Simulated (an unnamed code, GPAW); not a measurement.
# A 8-layer slab of Sr(110): simulated STM images, part 3 of 4

Aim: Tersoff-Hamann images of a 8-layer slab of Sr(110) at several biases.

GPAW 26.7.0 and the unnamed code; unnamed-code plane waves; slab in vacuum with a dipole correction, relaxation (the session's first sound run).

So far, dipole along the normal (e·Å): step 2 (relaxation, PBE) -1.6e-4; step 3 (plane waves, PBE) -3.0e-4.

## Step 4: A second plane-wave code

A second program with its own datasets checks the number independently.

This step: unnamed-code plane waves; slab in vacuum with a dipole correction (unnamed code).

input.yaml reads:

```yaml
crystal:
  lattice:
    - [6.08, 0.0, 0.0]
    - [0.0, 4.2992092296, 0.0]
    - [0.0, 0.0, 33.0472323036]
  atoms:
    - { symbol: Sr, position: [0.5, 0.5, 0.272337481] }
    - { symbol: Sr, position: [0.0, 0.0, 0.337383915] }
    - { symbol: Sr, position: [0.5, 0.5, 0.402430349] }
    - { symbol: Sr, position: [0.0, 0.0, 0.467476783] }
    - { symbol: Sr, position: [0.5, 0.5, 0.5315886137] }
    - { symbol: Sr, position: [0.0, 0.0, 0.5968577035] }
    - { symbol: Sr, position: [0.5, 0.5, 0.659896822] }
    - { symbol: Sr, position: [0.0, 0.0, 0.7231926082] }
kpoints:
  mp_grid: { grid: [5, 7, 1] }
hamiltonian:
  xc: pbe
scf:
  occupations: { method: fermi_dirac, width: 0.1 }
efield:
  axis: 3
  dipole_correction: true
  ramp_width: 0.05
output:
  forces: true
  band_densities: [{ e_range: [-1.0, 0] }, { e_range: [0, 1.0] }]
  write_potential: true
  write_density: true
  volumetric_format: npy
  elf: true
```

Launch:

```bash
> dft run input.yaml --threads 4 --pin off --max-ram 8192MiB --backend cpu --events-out ev --progress --plain --runs-dir out
```

Numbers of over 12 decimals in the logs are rounded to 6 here.

The program printed:

```text
[...]
Crystal: 8 atoms, lattice volume = 863.828 Å³
Basis set: ecut = 420 eV, 16949 PW (Γ), exchange–correlation on 90×60×450 points (8 copies of the dense FFT grid, shifted against one another)
Bands: 48, of which v1, the nominal top of the filled ones, is band 40 counted from 1 (39 counted from 0)
Symmetry: 4 space group operations
[...]
k-points: 12 of 35
[...]
SCF iter   1: F=—  HF=-28352.776670 eV  |F-HF|=—  |Δ(HF+E_count)|=         —  Δρ=2.66e-3  dr2=4.79e0  ethr=1.77e-3  p=0.002 e·Å  D=4.57e-4 V/Å  ΔV_dip=-0.02 eV  dr2_dipole=4.72e-3  V_vac-E_F(+/−)=2.20/2.22 eV  ⟨swp⟩=17.3  Hψ=8719  notcnv=0
[...]
SCF iter   8: F=-28352.638117 eV  HF=-28352.638117 eV  |F-HF|=4.19e-8  |Δ(HF+E_count)|=   2.65e-7  Δρ=1.66e-6  dr2=7.99e-8  ethr=1.25e-10  p=-0.000 e·Å  D=-7.09e-5 V/Å  ΔV_dip=0.00 eV  dr2_dipole=7.89e-11  V_vac-E_F(+/−)=2.60/2.60 eV  ⟨swp⟩=20.8  Hψ=6534  notcnv=0
SCF 1 converged in 8 iterations: F = -28352.638117 eV  dr2 = 7.99e-8
[...]
NSCF: frozen V_eff on 5 k-points
efield: sawtooth ramp at fractional position 0.9728 (kept from the solve that this one continues, or follows in the run), width 0.0500; the density the first Hamiltonian is built on has a dipole p = -0.000 e·Å; the dipole correction subtracts the counter field D = -7.09e-5 V/Å, which shifts the + side's vacuum level by +0.00 eV against the − side's; the planar-averaged density in the ramp window peaks in size at 5.7e-7 e/Å³
[...]
SCF converged after 8 iterations
Free energy (F): -28352.638117 eV
[...]
Internal energy: -28352.278448 eV  (E = F + TS)
E sigma→0 (E₀):  -28352.458282 eV
Entropy (-TS):   -0.359669 eV (-44.959 meV/atom)
Fermi energy:    1.377425 eV
Dipole field:    D = -0.000065 V/Å  (p = -0.000311 e·Å, saw-weighted, corrected)
Work function:   Φ+ = 2.5980 eV   Φ− = 2.5959 eV
[...]
--- Forces (eV/Å), atoms counted from 1 ---
  atom   1  Sr     0.00000000     0.00000000     0.06897199
  atom   2  Sr     0.00000000     0.00000000     0.02035054
  atom   3  Sr     0.00000000     0.00000000    -0.07014928
  atom   4  Sr     0.00000000     0.00000000    -0.01961096
  atom   5  Sr     0.00000000     0.00000000    -0.00008765
  atom   6  Sr     0.00000000     0.00000000    -0.00542580
  atom   7  Sr     0.00000000     0.00000000     0.00044764
  atom   8  Sr     0.00000000     0.00000000     0.00550613
  max |Σ_I F_I| component: 2.60e-6 eV/Å
--- Band table (eV; the first three rows and the last of 12) ---
  k-point 0: bands = [... 36 lower, 0.2665, 0.8691, 1.0086, 1.1885, 1.5291, 1.6099, 1.7693, 2.1451, ... 12 higher]
  k-point 1: bands = [... 36 lower, 0.4302, 1.0507, 1.1413, 1.3220, 1.6605, 1.6972, 1.8309, 2.0637, ... 12 higher]
  k-point 2: bands = [... 36 lower, 0.7891, 1.2870, 1.4087, 1.4541, 1.6812, 1.8627, 1.8996, 1.9242, ... 12 higher]
  k-point 11: bands = [... 36 lower, 0.8917, 1.2436, 1.3537, 1.4095, 1.4289, 1.5198, 1.5560, 1.6954, ... 12 higher]
--- Band densities, each state counted as filled ---
  window                                       electrons  max residual (eV)  cut levels
  e_range: [-1, 0]                              7.371429             5.2e-9           0
  e_range: [0, 1]                              18.285714             3.6e-5           0
```

Elapsed: 31 s, on 4 threads of Arm Neoverse V2, shared host; peak memory 1.5 GiB.

This step gave:

| Item | Value |
| --- | --- |
| upper work function | 2.598 eV |
| lower work function | 2.596 eV |
| dipole along the normal | -3.11e-4 e·Å |
| dipole field | -6.52e-5 V/Å |
| vacuum level above | 3.975 eV |
| corrugation e range -1 0 4 | 0.5506 Å |
| decay e range -1 0 | 0.8403 Å⁻¹ |
| apparent barrier e range -1 0 | 2.690 eV, hbar² kappa² / 2m (holds the in-plane momentum too) |
| corrugation e range 0 1 4 | 0.5914 Å |
| decay e range 0 1 | 0.6917 Å⁻¹ |
| apparent barrier e range 0 1 | 1.823 eV, hbar² kappa² / 2m (holds the in-plane momentum too) |

The electrostatic potential energy of an electron (with the applied field's), less the Fermi level, planar mean oscillates, so the rows of the table below give means over windows of 2.06 Å about each position, cut where the curve ends. Its maxima inside the range that stand out by 2 % of the span (Å: eV): 10.1: -0.965, 12.2: -0.829, 14.4: -0.840, 16.5: -0.982, 18.7: -0.801, 20.7: -1.06, 22.8: -1.17. Its minima: 9.0: -8.13, 11.2: -7.86, 13.4: -7.85, 15.4: -7.93, 17.6: -7.87, 19.7: -7.92, 21.7: -7.80, 23.9: -8.15.

The electrostatic potential energy of an electron (with the applied field's), less the Fermi level, planar mean by z; means over each step:

z (Å), electrostatic potential energy of an electron (with the applied field's), less the Fermi level, planar mean (eV) and a bar from the least value:
```
     1.03       2.60 ##############################
     3.09       2.59 ##############################
     5.15       2.56 ##############################
     7.21       1.55 #########################
     9.27      -4.16 
    11.33      -4.02 #
    13.39      -4.06 #
    15.45      -4.09 #
    17.51      -4.08 #
    19.57      -4.08 #
    21.63      -4.11 
    23.69      -4.21 
    25.75       1.65 ##########################
    27.81       2.57 ##############################
    29.87       2.60 ##############################
    31.93       2.60 ##############################
```

The valence density, planar mean oscillates, so the rows of the table below give means over windows of 2.2 Å about each position, cut where the curve ends. Its maxima inside the range that stand out by 2 % of the span (Å: e/Å³): 9.0: 0.258, 11.2: 0.267, 13.4: 0.265, 15.4: 0.266, 17.6: 0.265, 19.7: 0.266, 21.9: 0.268, 23.9: 0.259. Its minima: 10.1: 0.0778, 12.2: 0.0757, 14.4: 0.0758, 16.5: 0.0801, 18.7: 0.0751, 20.7: 0.0841, 22.9: 0.0835.

Valence density, planar mean against z; means over each step:

z (Å), valence density, planar mean (e/Å³) and a bar:
```
     3.30      0.000 
     5.50      0.001 
     7.70      0.064 ##########
     9.90      0.178 ############################
    12.10      0.180 #############################
    14.30      0.180 #############################
    16.50      0.183 #############################
    18.70      0.179 #############################
    20.90      0.188 ##############################
    23.10      0.184 #############################
    25.30      0.053 ########
    27.50      0.001 
    29.70      0.000
```

E_range_-1_0. Table of planar mean of the window's density by height over the top atom:

```csv
height over the top atom (Å),planar mean of the window's density (e/Å³)
1.50,0.00576
1.90,0.00386
2.10,0.00305
2.50,0.00179
2.70,0.00134
3.10,7.2e-4
3.30,5.3e-4
3.70,2.7e-4
3.90,2.0e-4
4.30,1.0e-4
4.50,7.1e-5
4.90,3.5e-5
5.10,2.5e-5
5.50,1.2e-5
5.70,8.4e-6
6.10,4.1e-6
6.30,2.8e-6
6.70,1.4e-6
6.90,9.4e-7
7.30,4.4e-7
7.50,3.0e-7
7.90,1.3e-7
```

Density over a1 and a2. Constant height 4 Å over the top atom, window e_range_-1_0.

Ten even steps from '_' (1.00 × 1e-4 e/Å³) to '@' (2.43 × 1e-4 e/Å³), each cell a mean:
```
@@@@@@%%####**++==--::::....______....::::--==++**##%%%%@@@@
@@@@@@%%####**++==--::......______....::::--==++**##%%%%@@@@
@@@@@@%%####++++==--::......______....::::--==++**##%%%%@@@@
@@@@%%%%##**++==----::....__________....::--==++**####%%@@@@
@@@@%%%%##**++==----::....__________....::--==++****##%%%%@@
@@%%%%%%##**++==--::::..____________....::--====++**##%%%%@@
%%%%%%####**++==--::....____________....::::--==++**####%%%%
%%%%%%##****++==--::....______________..::::--==++**####%%%%
%%%%####**++====--::....______________..::::--==++**####%%%%
%%%%####**++====--::....______________....::--==++****##%%%%
%%%%####**++====--::....______________....::--==++****##%%%%
%%%%####**++====--::....______________....::--==++****##%%%%
%%%%####**++====--::....______________....::--==++****##%%%%
%%%%%%##****++==--::....______________..::::--==++**####%%%%
%%%%%%##****++==--::....____________....::::--==++**####%%%%
@@%%%%####**++==--::::..____________....::----==++**##%%%%%%
@@@@%%%%##**++==--::::....__________....::--====++**##%%%%@@
@@@@%%%%##**++==----::....__________....::--==++**####%%@@@@
@@@@@@%%##**++++==--::....________......::--==++**##%%%%@@@@
@@@@@@%%####**++==--::......______....::::--==++**##%%%%@@@@
@@@@@@%%####**++==--::::....______....::::--==++**##%%%%@@@@
@@@@@@%%%%##**++==--::::....______....::::--==++**##%%@@@@@@
```
Columns: a1 from 0 to 0.978; rows upwards: a2 from 0 to 0.967.

Tip height over the top atom over a1 and a2. Constant current at the density 1.657e-04 e/Å^3, window e_range_-1_0.

Ten even steps from '_' (3.66 Å) to '@' (4.21 Å), each cell a mean:
```
@@@@@@@@%%%%##**++++==--::::......::::--==++****##%%@@@@@@@@
@@@@@@@@%%%%##**++==----::........::::--==++****##%%%%@@@@@@
@@@@@@@@%%%%##**++==----::..........::--==++****##%%%%@@@@@@
@@@@@@@@%%####**++==--::::..........::--====++**##%%%%@@@@@@
@@@@@@%%%%####**++==--::............::::--==++**##%%%%@@@@@@
@@@@@@%%%%##****++==--::....______..::::--==++**####%%%%@@@@
@@@@%%%%%%##****++==--::....______....::--==++**####%%%%@@@@
@@@@%%%%####**++====::::..__________..::--==++****##%%%%@@@@
@@@@%%%%####**++==--::::..__________..::--==++++**##%%%%%%@@
@@%%%%%%####**++==--::....__________..::--==++++**##%%%%%%@@
@@%%%%%%####**++==--::....__________..::----++++**##%%%%%%%%
@@%%%%%%####**++==--::....__________..::--==++++**##%%%%%%@@
@@@@%%%%####**++==--::::..__________..::--==++++**##%%%%%%@@
@@@@%%%%####**++==--::::..__________..::--==++****##%%%%%%@@
@@@@%%%%%%##**++====--::..________....::--==++**####%%%%@@@@
@@@@@@%%%%##****++==--::....______....::--==++**####%%%%@@@@
@@@@@@%%%%####**++==--::......__....::::--==++**####%%@@@@@@
@@@@@@@@%%####**++==--::::..........::--====++**##%%%%@@@@@@
@@@@@@@@%%%%##**++==----::..........::--==++++**##%%%%@@@@@@
@@@@@@@@%%%%##**++==----::........::::--==++****##%%%%@@@@@@
@@@@@@@@%%%%##**++++==--::::......::::--==++****##%%@@@@@@@@
@@@@@@@@%%%%##**++++==--::::......::::--==++****##%%@@@@@@@@
```
Columns: a1 from 0 to 0.978; rows upwards: a2 from 0 to 0.967.

E_range_0_1. The planar mean of the window's density by height over the top atom:

```csv
height over the top atom (Å),planar mean of the window's density (e/Å³)
1.50,0.0191
1.90,0.0131
2.10,0.0106
2.50,0.00670
2.70,0.00522
3.10,0.00310
3.30,0.00237
3.70,0.00137
3.90,0.00104
4.30,6.0e-4
4.50,4.5e-4
4.90,2.6e-4
5.10,1.9e-4
5.50,1.1e-4
5.70,8.2e-5
6.10,4.6e-5
6.30,3.5e-5
6.70,2.0e-5
6.90,1.5e-5
7.30,8.4e-6
7.50,6.3e-6
7.90,3.7e-6
```

Density over a1 and a2. Constant height 4 Å over the top atom, window e_range_0_1.

Values in units of 1e-3 e/Å³, 12 rows by 16 columns, each cell a mean:
```
1.0 1.0 0.9 0.8 0.8 0.7 0.7 0.6 0.6 0.6 0.7 0.7 0.8 0.9 0.9 1.0
1.0 1.0 1.0 0.9 0.8 0.7 0.7 0.6 0.6 0.7 0.7 0.8 0.9 0.9 1.0 1.0
1.1 1.1 1.0 1.0 0.9 0.8 0.7 0.7 0.7 0.7 0.7 0.8 0.9 1.0 1.1 1.1
1.2 1.2 1.1 1.0 0.9 0.8 0.7 0.7 0.7 0.7 0.8 0.9 1.0 1.1 1.2 1.2
1.3 1.3 1.2 1.1 1.0 0.8 0.8 0.7 0.7 0.7 0.8 0.9 1.0 1.2 1.3 1.3
1.4 1.3 1.2 1.1 1.0 0.9 0.8 0.7 0.7 0.7 0.8 0.9 1.1 1.2 1.3 1.4
1.4 1.3 1.2 1.1 1.0 0.8 0.8 0.7 0.7 0.7 0.8 0.9 1.0 1.2 1.3 1.4
1.3 1.3 1.2 1.1 0.9 0.8 0.7 0.7 0.7 0.7 0.8 0.9 1.0 1.1 1.2 1.3
1.2 1.2 1.1 1.0 0.9 0.8 0.7 0.7 0.7 0.7 0.8 0.8 1.0 1.1 1.1 1.2
1.1 1.1 1.0 0.9 0.8 0.8 0.7 0.7 0.6 0.7 0.7 0.8 0.9 1.0 1.0 1.1
1.0 1.0 0.9 0.9 0.8 0.7 0.7 0.6 0.6 0.6 0.7 0.8 0.8 0.9 1.0 1.0
1.0 0.9 0.9 0.8 0.8 0.7 0.7 0.6 0.6 0.6 0.7 0.7 0.8 0.9 0.9 1.0
```
Columns: a1 from 0 to 0.978; rows upwards: a2 from 0 to 0.967.

(Part 3 of 4 ends here.)

[Logs are printed without paths, hosts, clocks, repeated set-up lines and the standing remarks that a program may print on its own settings, such as how far it seeks lower states.]

[Hosts, paths, dates, database ids (printed as entryN), source tags and the programs' standing remarks are cut or masked in the printed files.]
